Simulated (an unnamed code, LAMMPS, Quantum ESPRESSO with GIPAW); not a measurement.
# Melt-quench, DFT and GIPAW on a model thiosilicate glass, part 3 of 3

LAMMPS, the unnamed code and Quantum ESPRESSO with GIPAW; PBE.

So far. Step 1 (Making the glass): After the quench: O replaced by S; the volume is scaled by 1.9. Step 3 (Electric field gradients): Electrostatic potential energy in the ac plane at fractional y = 0.507, with atoms of Si and S within 0.2 Å of it. With pseudopotentials it is smooth inside the atoms' cores, unlike the true potential.

## 5. GIPAW: job nmr

Level of this step: DFT, PBE, plane-wave PAW (pslibrary 1.0.0 recipes), scalar-relativistic, GIPAW shieldings (Quantum ESPRESSO with GIPAW).

Linear response to a magnetic field of long wavelength gives the induced current, and from it the shielding tensor of every atom at once.

Input file nmr.in:

```
&inputgipaw
  job = 'nmr'
  prefix = 'x'
  tmp_dir = './tmp/'
  restart_mode = 'from_scratch'
  verbosity = 'low'
  q_gipaw = 0.01
  spline_ps = .true.
  conv_threshold = 1.0d-12
  use_nmr_macroscopic_shape = .false.
  pawproj(1) = .true.
  pawproj(2) = .true.
/
```

Launch:

```bash
$ mpirun -np 4 gipaw.x -in nmr.in > nmr.out
```

What it wrote:

```text
[banner, memory and clock lines left out]
[a note of our patched build left out]

     Parallelizing q-star over 1 images

     IMPORTANT: XC functional enforced from input :
     Exchange-correlation= PBE
                           (   1   4   3   4   0   0   0)
     Any further DFT definition will be discarded
     Please, verify this is what you really want

[...]
alpha_pv=     28.9777 eV

     spline_ps is .false., expect some extrapolation errors

     q-space interpolation up to    60.00 Rydberg

     GIPAW job: nmr
     NMR macroscopic correction: no
[...]
Computing the magnetic susceptibility     isolve=0    ethr=  0.1000E-11
     Starting from scratch
     k-point #    1 of     4      pool #  1
[...]
End of magnetic susceptibility calculation

     f-sum rule (1st term):
          -171.2696          0.0034          0.0007
             0.0052       -171.0430          0.0042
             0.0009          0.0085       -171.0141

     f-sum rule (2nd term):
            -2.3960         -0.0191          0.0077
            -0.0191         -2.4189         -0.0047
             0.0087         -0.0041         -2.3731

     f-sum rule (should be  -173.6098):
          -173.6657         -0.0157          0.0084
            -0.0139       -173.4619         -0.0005
             0.0095          0.0044       -173.3872

[... susceptibilities left out ...]
     Contributions to the NMR chemical shifts: -------------------------------

     Macroscopic shape contribution in ppm:                    0.00
             0.0000          0.0000          0.0000
             0.0000          0.0000          0.0000
             0.0000          0.0000          0.0000

     Core contribution in ppm:

     Atom  1  Si  pos: (  0.245300  0.322356  0.227707)  core sigma:         837.79
     Atom  2  Si  pos: ( -0.010702  0.291876  0.900593)  core sigma:         837.79
     Atom  3  Si  pos: (  0.878700  0.692505  0.896712)  core sigma:         837.79
     Atom  4  Si  pos: (  0.955169  0.963416  0.617288)  core sigma:         837.79
     Atom  5  Si  pos: (  0.583378  0.481917  0.440402)  core sigma:         837.79
[...]
Atom 10  Si  pos: (  0.526703  0.509912  0.876504)  core sigma:         837.79
     Atom 11  S   pos: (  0.180434  0.887347  0.666923)  core sigma:         979.79
     Atom 12  S   pos: (  0.786161  0.858682  0.753343)  core sigma:         979.79
     Atom 13  S   pos: (  0.521423  0.998150  0.567241)  core sigma:         979.79
     Atom 14  S   pos: (  0.724293  0.670427  0.410814)  core sigma:         979.79
     Atom 15  S   pos: (  0.354328  0.771310  0.341992)  core sigma:         979.79
[...]
Atom 30  S   pos: (  0.083168  0.498455  0.252305)  core sigma:         979.79

     Bare contribution in ppm:

     Atom  1  Si  pos: (  0.245300  0.322356  0.227707)  bare sigma:         -28.04
[...]
Atom  2  Si  pos: ( -0.010702  0.291876  0.900593)  bare sigma:         -27.56
[...]
Atom  3  Si  pos: (  0.878700  0.692505  0.896712)  bare sigma:         -28.09
[...]
Atom  4  Si  pos: (  0.955169  0.963416  0.617288)  bare sigma:         -27.71
[...]
Atom  5  Si  pos: (  0.583378  0.481917  0.440402)  bare sigma:         -27.92
[...]
Atom 10  Si  pos: (  0.526703  0.509912  0.876504)  bare sigma:         -27.13
[...]
Atom 11  S   pos: (  0.180434  0.887347  0.666923)  bare sigma:          15.02
[...]
Atom 12  S   pos: (  0.786161  0.858682  0.753343)  bare sigma:          16.82
[...]
Atom 13  S   pos: (  0.521423  0.998150  0.567241)  bare sigma:          12.36
[...]
Atom 14  S   pos: (  0.724293  0.670427  0.410814)  bare sigma:           1.16
[...]
Atom  6  Si  pos: (  0.226348  0.669489  0.162824)  Total sigma:         355.29
[...]
Si      6    anisotropy:   -116.38    eta:    0.4699
[...]
Atom  7  Si  pos: (  0.652960  0.902616  0.388673)  Total sigma:         325.87
[...]
Si      7    anisotropy:    107.58    eta:    0.7845
[...]
Atom  8  Si  pos: (  0.301992  0.967971  0.472400)  Total sigma:         311.07
[...]
Si      8    anisotropy:    -44.96    eta:    0.6891
[...]
Atom  9  Si  pos: (  0.701634  0.221469  0.166242)  Total sigma:         324.22
[...]
Si      9    anisotropy:     98.60    eta:    0.2295
[...]
Atom 10  Si  pos: (  0.526703  0.509912  0.876504)  Total sigma:         308.33
[...]
Si     10    anisotropy:    146.91    eta:    0.7287
[...]
Atom 11  S   pos: (  0.180434  0.887347  0.666923)  Total sigma:         392.38
[...]
S      11    anisotropy:     54.06    eta:    0.7625
[...]
Atom 12  S   pos: (  0.786161  0.858682  0.753343)  Total sigma:         426.45
[...]
S      12    anisotropy:    -64.61    eta:    0.0977
[...]
Atom 13  S   pos: (  0.521423  0.998150  0.567241)  Total sigma:         366.31
[...]
S      13    anisotropy:    177.58    eta:    0.5356
[...]
Atom 14  S   pos: (  0.724293  0.670427  0.410814)  Total sigma:         290.08
[...]
S      14    anisotropy:    150.26    eta:    0.5349
[...]
Atom 15  S   pos: (  0.354328  0.771310  0.341992)  Total sigma:         328.69
[...]
S      15    anisotropy:     59.77    eta:    0.2279
[...]
Atom 16  S   pos: (  0.744094  0.312131  0.387751)  Total sigma:         337.38
[...]
S      16    anisotropy:   -208.09    eta:    0.1619
[...]
Atom 17  S   pos: (  0.448854  0.456508  0.239584)  Total sigma:         316.75
[...]
S      17    anisotropy:   -285.89    eta:    0.0642
[...]
Atom 18  S   pos: (  0.619843  0.284131 -0.054158)  Total sigma:         306.26
[...]
S      18    anisotropy:    266.20    eta:    0.2677
[...]
Atom 19  S   pos: (  0.452935  0.479643  0.639195)  Total sigma:         430.28
[...]
S      19    anisotropy:    108.45    eta:    0.5494
[...]
Atom 20  S   pos: (  0.335720  0.628197 -0.049651)  Total sigma:         158.03
[...]
S      20    anisotropy:   -342.61    eta:    0.4182
[...]
Atom 21  S   pos: (  0.892919  0.953954  0.386267)  Total sigma:         393.89
[...]
S      21    anisotropy:   -138.57    eta:    0.0773
[...]
Atom 22  S   pos: (  0.578018  0.015975  0.183158)  Total sigma:         330.43
[...]
S      22    anisotropy:    179.97    eta:    0.8509
[...]
Atom 23  S   pos: (  0.246342  0.240500  0.001477)  Total sigma:         396.29
[...]
S      23    anisotropy:   -151.40    eta:    0.6598
[...]
Atom 24  S   pos: (  0.952798  0.507957  0.770465)  Total sigma:         407.57
[...]
S      24    anisotropy:    160.14    eta:    0.1931
[...]
Atom 25  S   pos: (  0.203896  0.193211  0.424551)  Total sigma:         431.56
[...]
S      25    anisotropy:     92.05    eta:    0.7982
[...]
Atom 26  S   pos: ( -0.059506  0.214498  0.680428)  Total sigma:         398.93
[...]
S      26    anisotropy:    169.78    eta:    0.5017
[...]
Atom 27  S   pos: (  0.675855  0.642371  1.014079)  Total sigma:         312.72
[...]
S      27    anisotropy:   -267.48    eta:    0.6106
[...]
Atom 28  S   pos: (  0.066181  0.832608  0.092736)  Total sigma:         402.20
[...]
S      28    anisotropy:   -102.01    eta:    0.6337
[...]
Atom 29  S   pos: (  0.931722  0.174798  0.114639)  Total sigma:         309.33
[...]
S      29    anisotropy:    253.97    eta:    0.4998
[...]
Atom 30  S   pos: (  0.083168  0.498455  0.252305)  Total sigma:         317.33
[...]
S      30    anisotropy:   -261.25    eta:    0.6981
[...]
```

This build of gipaw.x prints that it isn't audited and that its numbers are no references by themselves.

The f-sum rule, a check on cutoff and mesh, is missed by at most 0.22 electrons on its diagonal, or 0.007 an atom.

## 6. Sites, surroundings and shifts

To read the numbers as a spectroscopist would, each atom is sorted by its first and second neighbours.

The shieldings hold no macroscopic shape term. Neighbours count within bond cut-offs, each next neighbour once, also across a shared edge; Qn counts bridges to any network cation, and angles are those at anions between two network cations; modifiers count anions within a fixed reach (Li 2.6, Na and Ca 3.0, Sr 3.2, Ba 3.4, K 3.45 Å to O), and bonds to H stay out of an anion's mean; (×n) marks like atoms. Qn is a tetrahedron with n bridging anions; a number in brackets is a coordination number. C_Q is for 33S.

| atom | surroundings | further | mean bond (Å) | bridge angle (°) | σ_iso (ppm) | span (ppm) | C_Q (MHz) | η_Q |
| --- | --- | --- | --- | --- | --- | --- | --- | --- |
| Si1 | Q4 | next 4 Si | 2.155 | 110 | 323.2 | 115.9 | - | - |
| Si2 | Q4 | next 4 Si | 2.161 | 112 | 305.0 | 98.2 | - | - |
| Si3 | Q4 | next 4 Si | 2.132 | 112 | 324.8 | 90.3 | - | - |
| Si4 | Q4 | next 4 Si | 2.139 | 110 | 316.1 | 44.6 | - | - |
| Si5 | Q4 | next 4 Si | 2.140 | 122 | 331.8 | 142.2 | - | - |
| Si6 | Q4 | next 4 Si | 2.155 | 113 | 355.3 | 134.6 | - | - |
| Si7 | Q4 | next 4 Si | 2.182 | 109 | 325.9 | 135.7 | - | - |
| Si8 | Q4 | next 4 Si | 2.160 | 115 | 311.1 | 55.3 | - | - |
| Si9 | Q4 | next 4 Si | 2.161 | 111 | 324.2 | 106.1 | - | - |
| Si10 | Q4 | next 4 Si | 2.189 | 120 | 308.3 | 182.6 | - | - |
| S11 | bridging Si-S-Si | - | 2.158 | 106 | 392.4 | 67.8 | 25.6 | 0.72 |
| S12 | bridging Si-S-Si | - | 2.141 | 112 | 426.4 | 66.7 | 24.2 | 0.71 |
| S13 | bridging Si-S-Si | - | 2.156 | 99 | 366.3 | 209.3 | 26.3 | 0.65 |
| S14 | bridging Si-S-Si | - | 2.150 | 126 | 290.1 | 177.0 | 23.3 | 0.99 |
| S15 | bridging Si-S-Si | - | 2.164 | 129 | 328.7 | 64.3 | 23.8 | 0.96 |
| S16 | bridging Si-S-Si | - | 2.157 | 110 | 337.4 | 219.3 | 24.3 | 0.95 |
| S17 | bridging Si-S-Si | - | 2.177 | 124 | 316.7 | 292.0 | -19.23 | 0.89 |
| S18 | bridging Si-S-Si | - | 2.163 | 115 | 306.3 | 290.0 | 24.8 | 0.80 |
| S19 | bridging Si-S-Si | - | 2.181 | 129 | 430.3 | 128.3 | -24.7 | 0.99 |
| S20 | bridging Si-S-Si | - | 2.185 | 124 | 158.0 | 390.4 | -25.5 | 0.94 |
| S21 | bridging Si-S-Si | - | 2.167 | 105 | 393.9 | 142.1 | 24.3 | 0.58 |
| S22 | bridging Si-S-Si | - | 2.172 | 104 | 330.4 | 231.0 | 24.1 | 0.85 |
| S23 | bridging Si-S-Si | - | 2.162 | 97 | 396.3 | 184.7 | 25.1 | 0.73 |
| S24 | bridging Si-S-Si | - | 2.152 | 121 | 407.6 | 170.4 | 24.5 | 0.85 |
| S25 | bridging Si-S-Si | - | 2.145 | 126 | 431.6 | 116.5 | 24.6 | 0.89 |
| S26 | bridging Si-S-Si | - | 2.125 | 116 | 398.9 | 198.2 | 21.5 | 0.88 |
| S27 | bridging Si-S-Si | - | 2.154 | 111 | 312.7 | 321.9 | 26.7 | 0.73 |
| S28 | bridging Si-S-Si | - | 2.145 | 103 | 402.2 | 123.6 | 22.3 | 0.72 |
| S29 | bridging Si-S-Si | - | 2.144 | 114 | 309.3 | 296.3 | 22.2 | 0.96 |
| S30 | bridging Si-S-Si | - | 2.149 | 95 | 317.3 | 322.0 | 22.6 | 0.67 |

Gathered by surroundings (P_Q = |C_Q| (1 + η²/3)^½):

| nucleus | surroundings | atoms | scale | mean (ppm) | range (ppm) | mean P_Q (MHz) |
| --- | --- | --- | --- | --- | --- | --- |
| 29Si | Q4 | 10 | σ_iso | 322.6 | 305.0 to 355.3 | - |
| 33S | bridging Si-S-Si | 20 | σ_iso | 352.6 | 158.0 to 431.6 | 26.59 |

## 7. What came out

```yaml
non_bridging_anions_per_network_cation: 0.00
29si_in_q4: 10 atoms, mean σ_iso 322.6 ppm
33s_bridging_si_s_si: 20 atoms, mean σ_iso 352.6 ppm, mean P_Q 26.59 MHz
```

In words: The 30 atoms fall into 2 classes of surroundings; 29Si covers σ_iso 305.0 to 355.3 ppm over Q4. The cell shrank by 15.3 % in volume. A cell this small, quenched at 100 K/ps, samples local units but gives no reliable shares of them. The network was inherited from an oxide model and only relaxed after the swap, so homopolar bonds and edge-sharing tetrahedra are likely too rare. The k mesh (2×2×2, shifted) is coarse and was not converged for this cell.

[Banner, clock, file and message-heading lines were taken out of the pw.x and gipaw.x logs.]

[Logs are printed without paths, hosts, clocks, repeated set-up lines and the standing remarks that a program may print on its own settings, such as how far it seeks lower states.]

[Hosts, paths, dates, database ids (printed as entryN), source tags and the programs' standing remarks are cut or masked in the printed files.]

[Where a shifted k mesh is named, it is that of the shielding runs; field gradients and relaxations by the unnamed code can have run on the unshifted mesh.]

[This study's Quantum ESPRESSO runs used a patched development version (8.0dev).]
